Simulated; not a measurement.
# Al(110) / 6.0 Å vacuum / Al(110) under bias, part 2 of 2

Aim: the current through Al(110) / 6.0 Å vacuum / Al(110) against voltage, with the density solved under bias.

unnamed code; plane-wave DFT, PBE, PAW files; density and current solved under bias between two reservoirs (Landauer), atoms on ideal sites.

So far: Set-up; The bias sweep.

## 2. The bias sweep (continued)

Valence density in the ca plane at fractional y = 0.000, with atoms of Al within 0.2 Å of it. It is the smooth field of the valence electrons, not physical close to the nuclei.

Ten even steps from '0' (0.00 e/Å³) to '9' (0.22 e/Å³), each cell a mean:
```
47989843489897434898973359988633574200000000
78878876787788767877887688778877863100000000
98656799976568999766689987656899853100000000
87555789875557898655678986556799752100000000
87656789876567998755679986556899852100000000
88767888887678888876788888767889863100000000
58888854588888546888985469888755674100000000
37999733479997334899963348999533564200000000
```
Columns run along c (16.0 Å, from fractional 0.73 to 0.97 of the cell), rows up along a (2.9 Å). Atoms in or near the plane, at fractional coordinates: Al at (0.76, 0.00), Al at (0.81, 0.00), Al at (0.85, 0.00), Al at (0.89, 0.00).

ELF in the ca plane at fractional y = 0.000, with atoms of Al within 0.2 Å of it. It is the smooth field of the valence electrons, not physical close to the nuclei.

Ten even steps from '0' (0.00) to '9' (0.87), each cell a mean:
```
03666401046663010566630115765212399863100000
35555532355555323555553245545434899752100000
65434566654345666533466654334579998631000000
64323467643235676422356654223579987531000000
65323567653235676432456654323579997531000000
55444555554445555544565455444567998742000000
14666410156664101566641025655212599863100000
03777312147762130477621215765144299963100000
```
Columns run along c (16.0 Å, from fractional 0.73 to 0.97 of the cell), rows up along a (2.9 Å). Atoms in or near the plane, at fractional coordinates: Al at (0.76, 0.00), Al at (0.81, 0.00), Al at (0.85, 0.00), Al at (0.89, 0.00).

The biased cycles converged, and the potential of a lead differs from one period to the next by at most 36 meV, within some hundredths of an eV as wanted.

By hand: at 3 V the transmission averages 0.0177 per spin between −V/2 and V/2, so I ≈ G0 T V = 7.748×10⁻⁵ S × 0.0177 × 3 V = 4.1e-6 A, against 4.1e-6 A from the program's sum.

## 3. Slope of the curve

This step: plane-wave DFT, PBE, PAW files; density and current solved under bias between two reservoirs (Landauer), differences of the sweep.

The dI/dV by differences by bias:

```csv
bias (V),dI/dV by differences (G0 a cell)
0.15,0.0158
0.45,0.0125
0.80,0.0151
1.25,0.0202
1.75,0.0166
2.25,0.0169
2.75,0.0230
```

## 4. The same junction, with changed settings

A repeat with other settings, which the program refuses.

This step: plane-wave DFT, PBE, PAW files; density and current solved under bias between two reservoirs (Landauer), atoms on ideal sites; changed: output.current_voltage.temperature = 150.0, output.current_voltage.bias = [0.2, -2, 2.0].

File input.yaml:

```yaml
crystal:
  lattice:
    - [2.862347037, 0.0, 0.0]
    - [0.0, 4.04797, 0.0]
    - [0.0, 0.0, 65.7975525926]
  atoms:
    - { symbol: Al, position: [0.0, 0.0, 0.1063869357] }
    - { symbol: Al, position: [0.5, 0.5, 0.1281381022] }
    - { symbol: Al, position: [0.0, 0.0, 0.1498892686] }
    - { symbol: Al, position: [0.5, 0.5, 0.1716404351] }
    - { symbol: Al, position: [0.0, 0.0, 0.1933916016] }
    - { symbol: Al, position: [0.5, 0.5, 0.215142768] }
    - { symbol: Al, position: [0.0, 0.0, 0.2368939345] }
    - { symbol: Al, position: [0.5, 0.5, 0.2586451009] }
    - { symbol: Al, position: [0.0, 0.0, 0.2803962674] }
    - { symbol: Al, position: [0.5, 0.5, 0.3021474338] }
    - { symbol: Al, position: [0.0, 0.0, 0.3238986003] }
    - { symbol: Al, position: [0.5, 0.5, 0.3456497667] }
    - { symbol: Al, position: [0.0, 0.0, 0.3674009332] }
    - { symbol: Al, position: [0.5, 0.5, 0.3891520996] }
    - { symbol: Al, position: [0.0, 0.0, 0.4109032661] }
    - { symbol: Al, position: [0.5, 0.5, 0.4326544325] }
    - { symbol: Al, position: [0.0, 0.0, 0.454405599] }
    - { symbol: Al, position: [0.0, 0.0, 0.545594401] }
    - { symbol: Al, position: [0.5, 0.5, 0.5673455675] }
    - { symbol: Al, position: [0.0, 0.0, 0.5890967339] }
    - { symbol: Al, position: [0.5, 0.5, 0.6108479004] }
    - { symbol: Al, position: [0.0, 0.0, 0.6325990668] }
    - { symbol: Al, position: [0.5, 0.5, 0.6543502333] }
    - { symbol: Al, position: [0.0, 0.0, 0.6761013997] }
    - { symbol: Al, position: [0.5, 0.5, 0.6978525662] }
    - { symbol: Al, position: [0.0, 0.0, 0.7196037326] }
    - { symbol: Al, position: [0.5, 0.5, 0.7413548991] }
    - { symbol: Al, position: [0.0, 0.0, 0.7631060655] }
    - { symbol: Al, position: [0.5, 0.5, 0.784857232] }
    - { symbol: Al, position: [0.0, 0.0, 0.8066083984] }
    - { symbol: Al, position: [0.5, 0.5, 0.8283595649] }
    - { symbol: Al, position: [0.0, 0.0, 0.8501107314] }
    - { symbol: Al, position: [0.5, 0.5, 0.8718618978] }
    - { symbol: Al, position: [0.0, 0.0, 0.8936130643] }
kpoints:
  mp_grid: { grid: [7, 5, 1] }
hamiltonian:
  xc: pbe
scf:
  occupations: { method: fermi_dirac, width: 0.1 }
  max_iter: 80
output:
  current_voltage:
    leads: [[7, 9], [24, 26]]
    bias: [0.2, -2, 2.0]
    kmesh: [14, 10]
    de: 0.036
    electrode_ends: [16, 17]
    temperature: 150.0
  write_potential: true
  write_density: true
  volumetric_format: npy
```

Started as:

```bash
> dft run input.yaml --threads 8 --pin off --max-ram 14336MiB --backend cpu --events-out ev --progress --plain --runs-dir out
```

Numbers of over 12 decimals in the logs are rounded to 6 here.

Output:

```text
Error: inconsistent input (output.current_voltage.de, output.current_voltage.temperature): de is over the widest step at this temperature, 0.0193 eV: lower de, or raise temperature
```

Run time: 0.04 s. Hardware: 8 threads of Intel Xeon Platinum 8488C (Sapphire Rapids), shared host; peak memory 0.081 GiB.

The program refused the input before any cycle.

The program's message: “Error: inconsistent input (output.current_voltage.de, output.current_voltage.temperature): de is over the widest step at this temperature, 0.0193 eV: lower de, or raise temperature”

## 5. Summary of results

* conductance at 0 V: 2.2e13 S/m²
* current density at 0.3 V: 3.17e12 A/m²
* current density at 0.6 V: 5.68e12 A/m²
* current density at 1 V: 9.72e12 A/m²
* current density at 1.5 V: 1.65e13 A/m²
* current density at 2 V: 2.20e13 A/m²
* current density at 2.5 V: 2.77e13 A/m²
* current density at 3 V: 3.53e13 A/m²
* voltage drop at 3 V: 2.97 V

**Reading.** The junction passes 3.5e13 A/m² at 3 V and has a conductance of 2.2e13 S/m² at 0 V. With 0.033 G0 per surface cell the junction is in the tunnelling regime. 99.1 % of the bias falls between the cuts in the two leads at 3 V, the rest at the reservoirs. I/V changes by a factor of 1.1 from 0.3 to 3 V: the curve is uneven, with I/V off by more between them. I/V reads 1, 0.89, 0.92, 1.0, 1.0, 1.0 and 1.1 of its value at 0.3 V along the sweep, and the conductance at 0 V is 2.1 of it. The conductance at 0 V is 2.1 times I/V at 0.3 V: the 0 V transmission averaged over ±0.15 eV is 0.026; the step from there to 0.016 is the change of the transmission under bias. At such a bias the atoms are still frozen at their places and the functional is that of the ground state; both are approximations. On every other k-point the current differs by up to 15 % (at 2.5 V), so the mesh isn't converged.

[Logs are printed without paths, hosts, clocks, repeated set-up lines and the standing remarks that a program may print on its own settings, such as how far it seeks lower states.]

[Hosts, paths, dates, database ids (printed as entryN), source tags and the programs' standing remarks are cut or masked in the printed files.]
